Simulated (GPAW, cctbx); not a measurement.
# How far are the atoms of Sr3BiN from free atoms?

Question: by how much does bonding change the X-ray structure factors of Sr3BiN, and what does a routine refinement make of it?

The structure was built from the perovskite structure type, with a starting volume within about 10 % of a database entry's, and then relaxed; it need not be the stable form. All numbers below are calculated.

## Step 1: Relax the structure

The density hangs on the geometry, so cell and atoms are relaxed first, with the symmetry held. The cutoff is set higher than for the density because stress converges slowly with plane waves.

Settings: GPAW 26.7.0, PBE, 900 eV, 4×4×4 k-points, Fermi–Dirac width 0.1 eV, BFGS to 0.03 eV/Å.

```text
cell
1.0
     5.359283466    0.000000000    0.000000000
     0.000000000    5.359283466    0.000000000
     0.000000000    0.000000000    5.359283466
Bi N Sr
1 1 3
Direct
0.000000000 0.000000000 0.000000000
0.500000000 0.500000000 0.500000000
0.000000000 0.500000000 0.500000000
0.500000000 0.000000000 0.500000000
0.500000000 0.500000000 0.000000000
```

```console
$ OMP_NUM_THREADS=1 mpirun -n 4 gpaw python run.py > gpaw.log
```

```text
BFGS:    0      -22.411507        0.412422
BFGS:    1      -22.418496        0.388660
BFGS:    2      -22.469877        0.034621
BFGS:    3      -22.470357        0.002243
cell  5.2591 5.2591 5.2591  90.00 90.00 90.00
volume 145.455 A^3, largest force 0.000 eV/A, largest stress 0.01 GPa
```

After 3 steps the volume has changed by -5.5 % and the energy by -0.059 eV; the largest stress left is 0.01 GPa. It took 57 s on 4 cores of Intel(R) Xeon(R) CPU @ 2.60GHz (Ice Lake) (shared host), peak memory 1.1 GiB.

Relaxed structure: Pm-3m (no. 221), a = 5.2591 Å, b = 5.2591 Å, c = 5.2591 Å, α = 90.00°, β = 90.00°, γ = 90.00°.

```
atom  mult.    x    y    z
 Bi1      1    0    0    0
 Sr1      3    0  1/2  1/2
  N1      1  1/2  1/2  1/2
```

## Step 2: Density and charge transfer

X-rays see the whole electron density, so the PAW density is rebuilt with its core regions. Subtracting spherical free atoms from the same code cancels the cores and leaves the deformation density Δρ, the part due to bonding.

Settings: PBE, 550 eV, 5×5×5 k-points, Fermi–Dirac width 0.1 eV; primitive cell of 5 atoms.

```console
$ OMP_NUM_THREADS=1 mpirun -n 4 gpaw python run.py > gpaw.log
```

```text
|iter:   1|       0s |  -25.932770 | +0.04 |       |
|iter:   2|       0s |  -24.708125 | -1.40 | -1.10 |
|iter:   3|       1s |  -22.270108 | -0.42 | -1.15 |
...
|iter:   9|       4s |  -22.162134c| -5.77 | -3.92 |
|iter:  10|       5s |  -22.162134c| -6.81 | -4.58c|
|iter:  11|       5s |  -22.162131c| -7.51c| -4.92c|
```

```text
grid (60, 60, 60)  electrons 204.000  moved by bonding 1.341 e
deformation density beyond 0.5 A of the nuclei: max 0.108, min -0.048 e/A^3
atom        x       y       z   Voronoi charge  moment
Bi1    0.0000  0.0000  0.0000     -0.272       0.00
Sr2    0.0000  0.5000  0.5000      0.334       0.00
Sr3    0.5000  0.0000  0.5000      0.334       0.00
Sr4    0.5000  0.5000  0.0000      0.334       0.00
N 5    0.5000  0.5000  0.5000     -0.730       0.00
mean inner potential of superposed free atoms 17.290 V
total magnetic moment 0.000 muB
```

Deformation density in a plane through the shortest contact of the Sr atom at the origin, in 0.01 e/Å³ (clipped at ±99); x from -1.6 to 4.2 Å, y from 2.4 down to -2.4 Å:

```text
  0   1   2   2   2   2   2   1   0  -2  -3  -3  -2  -1   0   1
 -1   0   0   1   1   1   1   0  -1  -2  -2  -3  -2  -2  -1   0
 -1  -1  -1  -1   0  -1  -1  -1  -1  -1   0   0  -1  -1  -1  -1
  0  -1  -2  -1   0  -1  -2  -2   0   2   4   5   4   2  -1  -2
  3   0  -1   1   4   2  -1  -1   2   7  10  10  10   6   2  -1
  6   2   1  -1   .  -3   2   1   5  10  10   .  10  10   4   0
  8   2   2   .   .   .   3   1   6  10   .   .   .  10   5   1
  6   2   1  -1   .  -3   2   1   5  10  10   .  10  10   4   0
  3   0  -1   1   4   2  -1  -1   2   7  10  10  10   6   2  -1
  0  -1  -2  -1   0  -1  -2  -2   0   2   4   5   4   2  -1  -2
 -1  -1  -1  -1   0  -1  -1  -1  -1  -1   0   0  -1  -1  -1  -1
 -1   0   0   1   1   1   1   0  -1  -2  -2  -3  -2  -2  -1   0
  0   1   2   2   2   2   2   1   0  -2  -3  -3  -2  -1   0   1
```

Atoms in or within 0.15 Å of the plane: Sr (0.0, 0.0), N (2.6, 0.0) Å. Dots mark points within about 0.45 Å of a nucleus; large values next to them are atomic features.

N gains most (-0.73 e) and Sr loses most (+0.33 e), as electronegativity suggests. Such charges fall far short of formal ones, since overlapping free atoms already put density on their neighbours. Along the shortest contact from the Sr atom at the map's origin, Sr–N at 2.63 Å, Δρ is +0.04 e/Å³ at the midpoint and highest, +0.11, 2.06 Å from Sr (points within 0.5 Å of a nucleus left out): little piles up between the atoms, as in an ionic contact (the run has a band gap). Point values carry grid noise of about 0.01 e/Å³. The run needed 11 iterations, 12 s.

## Step 3: Structure factors

The Fourier components of Δρ, added to those of the free atoms, give the static X-ray structure factors; the Mott–Bethe relation turns them into the Fourier components V of the potential that fast electrons feel.

```text
static structure factors of the conventional cell: F in electrons, V (Mott-Bethe) in volts
   h  k  l      d  |F| table  |F| free   |F| DFT   change   |V| free  |V| DFT  change %
   0  1  0  5.2591    37.870    37.772    37.332   -0.440     0.199    0.582    193.2
   0  1  1  3.7187    48.455    48.331    48.991    0.660     1.599    1.311    -18.0
   1  1  1  3.0363   162.566   162.580   162.323   -0.257     7.966    8.040      0.9
   0  2  0  2.6296   167.009   166.920   167.224    0.304     8.079    8.013     -0.8
   0  2  1  2.3519    35.358    35.365    34.993   -0.372     0.459    0.524     14.1
   1  2  1  2.1470    43.018    43.004    42.891   -0.112     1.307    1.323      1.2
   0  2  2  1.8594   149.618   149.594   149.549   -0.045     5.927    5.932      0.1
   1  2  2  1.7530    33.686    33.676    33.697    0.021     0.419    0.417     -0.5
   0  3  0  1.7530    33.686    33.676    33.783    0.107     0.419    0.408     -2.5
   0  3  1  1.6631    39.737    39.725    39.633   -0.092     1.070    1.078      0.7
   1  3  1  1.5857   134.143   134.160   134.156   -0.004     4.424    4.425      0.0
   2  2  2  1.5182   137.617   137.643   137.536   -0.107     4.819    4.827      0.2
   0  3  2  1.4586    32.235    32.209    32.306    0.097     0.388    0.382     -1.7
   1  3  2  1.4056    37.298    37.278    37.256   -0.022     0.916    0.918      0.2
```

The largest X-ray change is +0.66 e on 011, 1.4 % of |F|. For electrons V goes as (Z − F)/g², so a change of F counts against Z − F, which is small at low angle and wherever the atoms' terms cancel: |V| of 010 moves by +193.2 % (0.20 to 0.58 V) against -1.2 % in |F|. The last three rows change by 0.11 e or less, against 0.66 e at the top: the effect is concentrated at low angle. The tabulated Hartree–Fock atoms differ from the free DFT atoms by up to 0.12 e, so the choice of reference atom matters too.

## Step 4: What a spherical-atom refinement makes of it

Routine crystallography fits spherical atoms. To see the bias, intensities are simulated from tabulated atoms plus the DFT change ΔF, so that bonding alone can misfit (6666 reflections of the full sphere, merged to the counts below, to 0.45 Å, 1 % proportional noise plus counting noise, assumed isotropic U as listed, Δρ smeared by the mean U) and refined with cctbx over different ranges.

| range | data | R1 | GooF | U Bi1 (true 0.0061) | U Sr1 (true 0.0083) | U N1 (true 0.0137) | largest shift (Å) | Δρ max, min (e/Å³) |
| --- | --- | --- | --- | --- | --- | --- | --- | --- |
| all data | 212 | 0.0022 | 1.09 | 0.0061 | 0.0083 | 0.0138 | 0.0000 | 0.20, -0.17 |
| low resolution, d > 0.84 | 44 | 0.0019 | 1.30 | 0.0060 | 0.0083 | 0.0145 | 0.0000 | 0.08, -0.09 |
| high order, d < 0.75 | 155 | 0.0024 | 1.02 | 0.0061 | 0.0083 | 0.0137 | 0.0000 | 0.15, -0.14 |
| occupancies free, d > 0.7 | 69 | 0.0019 | 1.21 | 0.0061 | 0.0084 | 0.0141 | 0.0000 | 0.14, -0.13 |

With all data GooF is 1.09, so at this noise the bonding hardly shows; the top residual peak lies 1.50 Å from Bi and 2.64 Å from Sr. No U is off by more than 3 s.u. at low resolution. Symmetry fixes every coordinate, so the shifts are zero by construction. With Bi1 held at 1 and the scale free, the other occupancies refine to Sr1 1.002(0.001) and N1 1.007(0.012), within three s.u. of full.

## Step 5: Answer

Bonding moves 1.34 e in the primitive cell of Sr3BiN and changes the structure factors of the conventional cell in the table above by at most 0.66 e (011, 1.4 %). The shortest bond, Sr–N, has Δρ = +0.04 e/Å³ at its midpoint, which with the charge transfer marks a mainly ionic contact. With all data GooF is 1.09, so at this noise the bonding hardly shows. Limits: static density, frozen cores, no spin–orbit coupling.

[Outputs are excerpts: Python notices, other lines and further rows are left out; steps that failed or that the build refused (PBEsol, TPSS) are not shown.]

[Logs are printed without paths, hosts, clocks, repeated set-up lines and the standing remarks that a program may print on its own settings, such as how far it seeks lower states.]
